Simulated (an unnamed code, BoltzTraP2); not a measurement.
# Strain and the band edges of TiO2 (invented, CdI2 type)

Wanted: volume and shear deformation potentials of TiO2 (invented, CdI2 type), with elastic constants from the same runs. The cell was relaxed beforehand at this level; its volume lies 2.1 % under that of the starting entry.

Calculated with the unnamed code; DFT PBE+D4, scalar-relativistic, plane waves, PAW.

### 1. Starting point

The structure is trigonal, space group P-3m1 (No. 164). Conventional cell: a = 2.977 Å, b = 2.977 Å, c = 4.637 Å, α = 90.00°, β = 90.00°, γ = 120.00°. Nearest to Ti lie 6 O at 1.97 Å. Nearest to O lie 3 Ti at 1.97 Å. Farther neighbours and most contacts between anions are not listed.

### 2. Tight relaxation

The runs that follow take small differences, which need a base closer to rest than an ordinary relaxation gives.

Contents of input.yaml:

```yaml
crystal:
  lattice:
    - [2.9769988087, 0.0, 0.0]
    - [-1.4884994044, 2.5781565954, 0.0]
    - [0.0, 0.0, 4.6366650279]
  atoms:
    - { symbol: Ti, position: [0.0, 0.0, 0.0] }
    - { symbol: O, position: [0.3333333333, 0.6666666667, 0.2076903963] }
    - { symbol: O, position: [0.6666666667, 0.3333333333, 0.7923096037] }
kpoints:
  mp_grid: { grid: [9, 9, 6] }
hamiltonian:
  xc: pbe
  dispersion: d4
scf:
  occupations: { method: fixed }
output:
  forces: true
  stress: true
  eigenvalues: true
relax:
  adjacent_minimum: "off"
  f_tol: 0.001
  max_steps: 60
  cell: { stress_tol: 0.01 }
```

Launch:

```bash
$ dft run input.yaml --threads 2 --pin off --max-ram 5120MiB --backend cpu --events-out ev --progress --plain --runs-dir out
```

Numbers of over 12 decimals in the logs are rounded to 6 here.

The log of the run:

```text
Engine: dft, x86_64-unknown-linux-gnu
Pseudopotentials: kind: paw
Pseudopotential: Ti, paw, valence charge 12, recommended cutoff 420 eV (normal), Ti.paw
Pseudopotential: O, paw, valence charge 6, recommended cutoff 420 eV (normal), O.paw
Functional definition: PBE
  parameter kappa = 0.804
  parameter beta = 0.066725
  exchange = pbe_x(kappa = kappa, mu = beta*pi^2/3)
[...]
F+E_penalty+E_count = -3638.80330100 eV   max|allowed force component| = 6.296e-5 eV/Å   (the final SCF, on the basis selected at the relaxed cell)
  cell:  # Å, volume = 35.5672 Å³
    - [2.977053, 2.8868018124525966e-11, 0]
    - [-1.488527, 2.578204, 0]
    - [0, 0, 4.633893]
  atoms:
    - { symbol: Ti, position: [0, 0, 0] }
    - { symbol: O, position: [0.333333, 0.666667, 0.207822] }
    - { symbol: O, position: [0.666667, 0.333333, 0.792178] }
[key lines of the parts left out:]
SCF converged after 6 iterations
Free energy (F): -3638.803301 eV
Fermi energy:    6.593604 eV
P = ⅓ Tr σ = 0.0020 GPa (0.020 kbar)
```

Run time: 4.3 s. Hardware: 2 threads of Intel Xeon 6975P-C (Granite Rapids), shared host; peak memory 0.4 GiB; 8.2 s of CPU time.

Little changed from the start: no atom moved by 0.005 Å and no cell edge by 0.1 %.

Numbers from this step:

* free energy: -3638.8033 eV
* pressure: 0.002003 GPa
* energy per atom: -1212.9344 eV
* volume per atom: 11.86 Å³
* VBM k: 0.1111, 0.1111, 0
* CBM k: 0, 0, -0.5
* gap on the ground-state mesh: 2.542 eV
* direct gap on the ground-state mesh: 2.736 eV

### 3. Effective masses

The curvature is taken from levels at small steps around each extremum, in 13 directions and at two step lengths.

Contents of input.yaml:

```yaml
crystal:
  lattice:
    - [2.9770532342, 0.0, 0.0]
    - [-1.4885266171, 2.5782037292, 0.0]
    - [0.0, 0.0, 4.6338928988]
  atoms:
    - { symbol: Ti, position: [0.0, 0.0, 0.0] }
    - { symbol: O, position: [0.3333333333, 0.6666666667, 0.2078223908] }
    - { symbol: O, position: [0.6666666667, 0.3333333333, 0.7921776092] }
kpoints:
  mp_grid: { grid: [9, 9, 6] }
hamiltonian:
  xc: pbe
  dispersion: d4
scf:
  occupations: { method: gaussian, width: 0.01 }
  n_extra_bands: 9
output:
  eigenvalues: true
  eigenstates:
    kpoints:
      - [0.0, 0.0, -0.5]
      - [0.003790502, -0.001895251, -0.5]
      - [0.0, 0.003282671, -0.5]
      - [0.0, 0.0, -0.494099944]
      - [0.00268029, 0.000981054, -0.5]
      - [0.00268029, -0.003661344, -0.5]
      - [0.00268029, -0.001340145, -0.495828031]
      - [0.00268029, -0.001340145, -0.504171969]
      [... 204 more points cut here ...]
checkpoint:
  read: start.run
  write: ck
  compress: false
  write_wavefunctions: false
  write_every: 100000
```

The log of the run:

```text
Warning: checkpoint.read: basis.xc_grid differs: saved 2, current 1 (points along each axis for each point of the dense box; where the key is left out runs that use forces, runs that use the stress, dielectric runs by a finite field, finite-displacement phonons, runs of phonons.displacement_patterns under a GGA or a meta-GGA, phonons by method: dfpt, dielectric runs by the response, runs on support functions, runs on [...]
[...]
--- Band table (eV; the first three rows and the last of 62) ---
  k-point 0: bands = [... 8 lower, 2.7300, 6.2406, 6.2406, 6.4168, 9.1526, 9.1526, 10.8451, 13.3442, ... 5 higher]
  k-point 1: bands = [... 8 lower, 2.7352, 6.1306, 6.2271, 6.2271, 9.1484, 9.1484, 10.8642, 13.3616, ... 5 higher]
  k-point 2: bands = [... 8 lower, 2.8609, 5.5028, 6.2004, 6.2004, 9.1399, 9.1399, 10.8925, 13.3966, ... 5 higher]
  k-point 61: bands = [... 8 lower, 3.7283, 5.0508, 5.0508, 5.1521, 9.4300, 10.4250, 10.4250, 12.8801, ... 5 higher]
[key lines of the parts left out:]
SCF converged after 2 iterations
Free energy (F): -3638.803387 eV
Fermi energy:    7.864616 eV
```

Wall time 1.9 s (2 threads); peak memory 0.38 GiB.

Numbers from this step:

| Item | Value |
| --- | --- |
| free energy | -3638.8034 eV |
| energy per atom | -1212.9345 eV |
| gap | 2.542 eV |
| least direct gap at the extrema | 2.949 eV |

Principal masses from central differences at 0.008 and 0.03 1/Å; none where several bands meet, where no mass tensor could be fitted or where the gap at the point is too small for a parabola. Band extrema:

```tsv
band	point	k1	k2	k3	valleys in the zone	degeneracy	E - E_VBM (eV)	direct gap there (eV)	m1 (m_e)	m2 (m_e)	m3 (m_e)	DOS mass of one valley (m_e)	conductivity mass (m_e)	non-parabolicity (1/eV)
conduction	A	0	0	-0.5	1	2	2.542	2.949	-	-	-	-	-	-
conduction	K	0.3333	0.3333	0	2	1	2.687	3.811	1.57	1.57	4.79	2.27	2.02	-
conduction	M	0	-0.5	0	3	1	2.784	3.974	1.68	2.27	40.2	5.36	2.83	-
valence	Γ-K 0.33	0.1098	0.1098	0	6	1	0	3.061	1.56	1.98	6.14	2.67	2.29	-
```

The refined gap is 2.542 eV, within a few meV of the value on the ground-state mesh.

### 4. Strained cell: uniform, +0.5 %

Uniform scaling of the cell gives the volume potentials and the stiffness against it.

The cell differs from the one that the last finished run ended in (a 2.977 → 2.992 Å, b 2.977 → 2.992 Å, c 4.634 → 4.657 Å).

Contents of input.yaml:

```yaml
crystal:
  lattice:
    - [2.9919385004, 0.0, 0.0]
    - [-1.4959692502, 2.5910947479, 0.0]
    - [0.0, 0.0, 4.6570623633]
  atoms:
    - { symbol: Ti, position: [0.0, 0.0, 0.0] }
    - { symbol: O, position: [0.3333333333, 0.6666666667, 0.2078223908] }
    - { symbol: O, position: [0.6666666667, 0.3333333333, 0.7921776092] }
kpoints:
  mp_grid: { grid: [9, 9, 4] }
hamiltonian:
  xc: pbe
  dispersion: d4
scf:
  occupations: { method: gaussian, width: 0.01 }
  n_extra_bands: 7
output:
  forces: true
  stress: true
  eigenvalues: true
  eigenstates:
    kpoints:
      - [0.0, 0.0, 0.5]
      - [0.333333333, 0.333333333, 0.0]
      - [0.5, 0.5, 0.0]
      - [0.0, 0.5, 0.0]
      - [0.5, 0.0, 0.0]
      - [-0.219520056, 0.109760028, 0.0]
      - [-0.109760028, -0.109760028, 0.0]
      - [-0.109760028, 0.219520056, 0.0]
  write_potential: true
  volumetric_format: npy
relax:
  adjacent_minimum: "off"
  f_tol: 0.002
  max_steps: 30
```

The log of the run:

```text
[...]
k-point 42: bands = [... 8 lower, 3.5310, 4.8892, 4.8892, 4.9896, 9.1899, 10.1957, 10.1957, 12.6031, ... 3 higher]
--- Relaxed structure (4 steps of the walk, 4 accepted, 0 SCFs on fresh bases) ---
  F+E_penalty+E_count = -3638.80061365 eV   max|allowed force component| = 4.913e-5 eV/Å
  atoms:
    - { symbol: Ti, position: [0, 0, 0.0] }
    - { symbol: O, position: [0.333333, 0.666667, 0.205571] }
    - { symbol: O, position: [0.666667, 0.333333, 0.794429] }
[key lines of the parts left out:]
SCF converged after 4 iterations
Free energy (F): -3638.800614 eV
Fermi energy:    7.661615 eV
P = ⅓ Tr σ = -1.5452 GPa (-15.452 kbar)
```

Run time: 2.6 s. Hardware: 2 threads; peak memory 0.38 GiB.

The steps of the relaxation:

```tsv
step	energy less that of the first step (eV)	largest force component (eV/Å)
1	0.0000	0.2083
2	-0.0021	0.0326
3	-0.0022	0.0000
4	-0.0022	0.0000
```

The run keeps the 12 symmetry operations that it works with, so distortions that break them were not tested.

The atoms that moved most (Å):

```tsv
atom	dx	dy	dz	length
O2	0.000	0.000	-0.010	0.010
O3	0.000	0.000	0.010	0.010
```

Final coordinates:

```
Ti O
1.0
     2.99194    0.00000    0.00000
    -1.49597    2.59109    0.00000
     0.00000    0.00000    4.65706
Ti O
1 2
Direct
  0.00000 0.00000 0.00000
  0.33333 0.66667 0.20557
  0.66667 0.33333 0.79443
```

A gap read on the k-mesh alone can miss the band edges.

From the run's Fermi level; bands 1 to 12 are filled. Levels at the listed points:

```tsv
k1	k2	k3	band 10 (eV)	band 11 (eV)	band 12 (eV)	band 13 (eV)	band 14 (eV)	band 15 (eV)
0	0	0.5	-2.688	-1.666	-1.666	1.257	1.257	3.013
0.3333	0.3333	0	-2.988	-2.988	-2.373	1.379	2.554	2.554
0.5	0.5	0	-3.251	-2.737	-2.404	1.518	2.293	2.355
0	0.5	0	-3.251	-2.737	-2.404	1.518	2.293	2.355
0.5	0	0	-3.251	-2.737	-2.404	1.518	2.293	2.355
-0.2195	0.1098	0	-2.96	-2.374	-1.257	1.77	1.779	2.782
-0.1098	-0.1098	0	-2.96	-2.374	-1.257	1.77	1.779	2.782
-0.1098	0.2195	0	-2.96	-2.374	-1.257	1.77	1.779	2.782
```

The pressure is -1.55 GPa.

### 5. Strained cell: uniform, -0.5 %

The same strain reversed: the difference of the two runs gives the linear term.

The cell differs from the one that the last finished run ended in (a 2.992 → 2.962 Å, b 2.992 → 2.962 Å, c 4.657 → 4.611 Å).

input.yaml, as its differences from that of step 4:

```diff
@@ -2,5 +2,5 @@
   lattice:
-    - [2.9919385004, 0.0, 0.0]
-    - [-1.4959692502, 2.5910947479, 0.0]
-    - [0.0, 0.0, 4.6570623633]
+    - [2.962167968, 0.0, 0.0]
+    - [-1.481083984, 2.5653127106, 0.0]
+    - [0.0, 0.0, 4.6107234343]
   atoms:
```

The log of the run:

```text
[...]
Crystal: 3 atoms, lattice volume = 35.036 Å³
Basis set: ecut = 420 eV, 687 PW (Γ), exchange–correlation on 40×40×64 points (8 copies of the dense FFT grid, shifted against one another)
Bands: 19, of which v1, the nominal top of the filled ones, is band 12 counted from 1 (11 counted from 0)
Symmetry: 12 space group operations
[...]
k-point 42: bands = [... 8 lower, 3.9291, 5.2161, 5.2161, 5.3183, 9.6758, 10.6579, 10.6579, 13.1622, ... 3 higher]
--- Relaxed structure (4 steps of the walk, 4 accepted, 0 SCFs on fresh bases) ---
  F+E_penalty+E_count = -3638.80048715 eV   max|allowed force component| = 2.822e-5 eV/Å
  atoms:
    - { symbol: Ti, position: [0, 0, 0.0] }
    - { symbol: O, position: [0.333333, 0.666667, 0.210091] }
    - { symbol: O, position: [0.666667, 0.333333, 0.789909] }
[key lines of the parts left out:]
SCF converged after 4 iterations
Free energy (F): -3638.800487 eV
Fermi energy:    8.072157 eV
P = ⅓ Tr σ = 1.6408 GPa (16.408 kbar)
```

Elapsed: 2.5 s, on 2 threads; peak memory 0.38 GiB; 4.6 s of CPU time.

Relaxation path:

```tsv
step	energy less that of the first step (eV)	largest force component (eV/Å)
1	0.0000	0.2185
2	-0.0022	0.0407
3	-0.0023	0.0000
4	-0.0023	0.0000
```

Forces are held to the 12 operations that the run works with; a distortion that breaks them can't arise in this run.

The atoms that moved most (Å):

```tsv
atom	dx	dy	dz	length
O3	0.000	0.000	-0.010	0.010
O2	0.000	0.000	0.010	0.010
```

The relaxed structure:

```
Ti O
1.0
     2.96217    0.00000    0.00000
    -1.48108    2.56531    0.00000
     0.00000    0.00000    4.61072
Ti O
1 2
Cartesian
  0.0000 0.0000 0.0000
  0.0000 1.7102 0.9687
  1.4811 0.8551 3.6421
```

From the run's Fermi level; bands 1 to 12 are filled. Levels at the listed points:

```tsv
k1	k2	k3	band 10 (eV)	band 11 (eV)	band 12 (eV)	band 13 (eV)	band 14 (eV)	band 15 (eV)
0	0	0.5	-2.802	-1.69	-1.69	1.285	1.285	3.063
0.3333	0.3333	0	-3.09	-3.09	-2.418	1.454	2.616	2.616
0.5	0.5	0	-3.386	-2.732	-2.518	1.505	2.385	2.47
0	0.5	0	-3.386	-2.732	-2.518	1.505	2.385	2.47
0.5	0	0	-3.386	-2.732	-2.518	1.505	2.385	2.47
-0.2195	0.1098	0	-3.014	-2.405	-1.284	1.8	1.81	2.829
-0.1098	-0.1098	0	-3.014	-2.405	-1.284	1.8	1.81	2.829
-0.1098	0.2195	0	-3.014	-2.405	-1.284	1.8	1.81	2.829
```

The pressure is 1.64 GPa.

### 6. Strained cell: along x, +0.5 %

A stretch along x gives the potentials and stresses for that axis.

The cell differs from the one that the last finished run ended in (a 2.962 → 2.992 Å, b 2.962 → 2.981 Å, c 4.611 → 4.634 Å).

input.yaml, as its differences from that of step 5:

```diff
@@ -2,5 +2,5 @@
   lattice:
-    - [2.962167968, 0.0, 0.0]
-    - [-1.481083984, 2.5653127106, 0.0]
-    - [0.0, 0.0, 4.6107234343]
+    - [2.9919385004, 0.0, 0.0]
+    - [-1.4959692502, 2.5782037292, 0.0]
+    - [0.0, 0.0, 4.6338928988]
   atoms:
```

The log of the run:

```text
[...]
Crystal: 3 atoms, lattice volume = 35.745 Å³
Basis set: ecut = 420 eV, 687 PW (Γ), exchange–correlation on 40×40×64 points (8 copies of the dense FFT grid, shifted against one another)
Bands: 19, of which v1, the nominal top of the filled ones, is band 12 counted from 1 (11 counted from 0)
Symmetry: 4 space group operations
[...]
k-point 94: bands = [... 8 lower, 3.8524, 4.5070, 4.8688, 6.0667, 9.7518, 10.1396, 10.1417, 12.5030, ... 3 higher]
--- Relaxed structure (3 steps of the walk, 3 accepted, 0 SCFs on fresh bases) ---
  F+E_penalty+E_count = -3638.80230782 eV   max|allowed force component| = 9.998e-4 eV/Å
  atoms:
    - { symbol: Ti, position: [0.0, 0.0, 0.0] }
    - { symbol: O, position: [0.333401, 0.666801, 0.207180] }
    - { symbol: O, position: [0.666599, 0.333199, 0.792820] }
[key lines of the parts left out:]
SCF converged after 5 iterations
Free energy (F): -3638.802308 eV
Fermi energy:    7.795806 eV
P = ⅓ Tr σ = -0.7448 GPa (-7.448 kbar)
```

Run time: 3.3 s. Hardware: 2 threads; peak memory 0.41 GiB; 6.2 s of CPU time.

No atom moved by 0.005 Å in the relaxation.

From the run's Fermi level; bands 1 to 12 are filled. Levels at the listed points:

```tsv
k1	k2	k3	band 10 (eV)	band 11 (eV)	band 12 (eV)	band 13 (eV)	band 14 (eV)	band 15 (eV)
0	0	0.5	-2.72	-1.68	-1.659	1.257	1.278	3.03
0.3333	0.3333	0	-3.027	-2.997	-2.378	1.399	2.564	2.584
0.5	0.5	0	-3.282	-2.725	-2.439	1.523	2.309	2.389
0	0.5	0	-3.287	-2.754	-2.425	1.513	2.326	2.396
0.5	0	0	-3.282	-2.725	-2.439	1.523	2.309	2.389
-0.2195	0.1098	0	-2.969	-2.368	-1.257	1.783	1.787	2.798
-0.1098	-0.1098	0	-2.972	-2.382	-1.257	1.783	1.79	2.798
-0.1098	0.2195	0	-2.972	-2.382	-1.257	1.783	1.79	2.798
```

### 7. Strained cell: along x, -0.5 %

The same strain reversed: the difference of the two runs gives the linear term.

The cell differs from the one that the last finished run ended in (a 2.992 → 2.962 Å, b 2.981 → 2.973 Å, γ 120.1 → 119.9°).

input.yaml, as its differences from that of step 6:

```diff
@@ -2,4 +2,4 @@
   lattice:
-    - [2.9919385004, 0.0, 0.0]
-    - [-1.4959692502, 2.5782037292, 0.0]
+    - [2.962167968, 0.0, 0.0]
+    - [-1.481083984, 2.5782037292, 0.0]
     - [0.0, 0.0, 4.6338928988]
```

The log of the run:

```text
[...]
Crystal: 3 atoms, lattice volume = 35.389 Å³
Basis set: ecut = 420 eV, 687 PW (Γ), exchange–correlation on 40×40×64 points (8 copies of the dense FFT grid, shifted against one another)
Bands: 19, of which v1, the nominal top of the filled ones, is band 12 counted from 1 (11 counted from 0)
Symmetry: 4 space group operations
[...]
k-point 94: bands = [... 8 lower, 3.9706, 4.5686, 4.9835, 6.1540, 9.8908, 10.2633, 10.3765, 12.7710, ... 3 higher]
--- Relaxed structure (3 steps of the walk, 3 accepted, 0 SCFs on fresh bases) ---
  F+E_penalty+E_count = -3638.80226704 eV   max|allowed force component| = 1.341e-3 eV/Å
  atoms:
    - { symbol: Ti, position: [0, 0.0, 0.0] }
    - { symbol: O, position: [0.333257, 0.666513, 0.208472] }
    - { symbol: O, position: [0.666743, 0.333487, 0.791528] }
[key lines of the parts left out:]
SCF converged after 5 iterations
Free energy (F): -3638.802267 eV
Fermi energy:    7.923591 eV
P = ⅓ Tr σ = 0.7690 GPa (7.690 kbar)
```

The job ended after 3.2 s (2 threads; peak memory 0.41 GiB).

No atom moved by 0.005 Å in the relaxation.

From the run's Fermi level; bands 1 to 12 are filled. Levels at the listed points:

```tsv
k1	k2	k3	band 10 (eV)	band 11 (eV)	band 12 (eV)	band 13 (eV)	band 14 (eV)	band 15 (eV)
0	0	0.5	-2.758	-1.687	-1.665	1.274	1.296	3.057
0.3333	0.3333	0	-3.07	-3.039	-2.403	1.443	2.597	2.618
0.5	0.5	0	-3.344	-2.734	-2.471	1.514	2.365	2.459
0	0.5	0	-3.339	-2.704	-2.486	1.523	2.362	2.438
0.5	0	0	-3.344	-2.734	-2.471	1.514	2.365	2.459
-0.2195	0.1098	0	-2.995	-2.4	-1.274	1.803	1.808	2.825
-0.1098	-0.1098	0	-2.991	-2.386	-1.274	1.8	1.808	2.825
-0.1098	0.2195	0	-2.991	-2.386	-1.274	1.8	1.808	2.825
```

### 8. Strained cell: along z, +0.5 %

A stretch along z gives the potentials and stresses for that axis.

The cell differs from the one that the last finished run ended in (a 2.962 → 2.977 Å, c 4.634 → 4.657 Å; other edges change by under 0.2 %).

input.yaml, as its differences from that of step 7:

```diff
@@ -2,5 +2,5 @@
   lattice:
-    - [2.962167968, 0.0, 0.0]
-    - [-1.481083984, 2.5782037292, 0.0]
-    - [0.0, 0.0, 4.6338928988]
+    - [2.9770532342, 0.0, 0.0]
+    - [-1.4885266171, 2.5782037292, 0.0]
+    - [0.0, 0.0, 4.6570623633]
   atoms:
```

The log of the run:

```text
[...]
Crystal: 3 atoms, lattice volume = 35.745 Å³
Basis set: ecut = 420 eV, 687 PW (Γ), exchange–correlation on 40×40×64 points (8 copies of the dense FFT grid, shifted against one another)
Bands: 19, of which v1, the nominal top of the filled ones, is band 12 counted from 1 (11 counted from 0)
Symmetry: 12 space group operations
[...]
k-point 42: bands = [... 8 lower, 3.6503, 4.9726, 4.9726, 5.0858, 9.3539, 10.3506, 10.3506, 12.8022, ... 3 higher]
--- Relaxed structure (3 steps of the walk, 3 accepted, 0 SCFs on fresh bases) ---
  F+E_penalty+E_count = -3638.80334521 eV   max|allowed force component| = 9.803e-5 eV/Å
  atoms:
    - { symbol: Ti, position: [0, 0, 0.0] }
    - { symbol: O, position: [0.333333, 0.666667, 0.206856] }
    - { symbol: O, position: [0.666667, 0.333333, 0.793144] }
[key lines of the parts left out:]
SCF converged after 5 iterations
Free energy (F): -3638.803345 eV
Fermi energy:    7.787870 eV
P = ⅓ Tr σ = -0.0714 GPa (-0.714 kbar)
```

The job ended after 1.9 s (2 threads; peak memory 0.39 GiB; 3.6 s of CPU time).

(Continued in part 2 of 2.)

[Launcher and loader lines and one remark on files are left out of these logs.]

[Logs are printed without paths, hosts, clocks, repeated set-up lines and the standing remarks that a program may print on its own settings, such as how far it seeks lower states.]

[Hosts, paths, dates, database ids (printed as entryN), source tags and the programs' standing remarks are cut or masked in the printed files.]
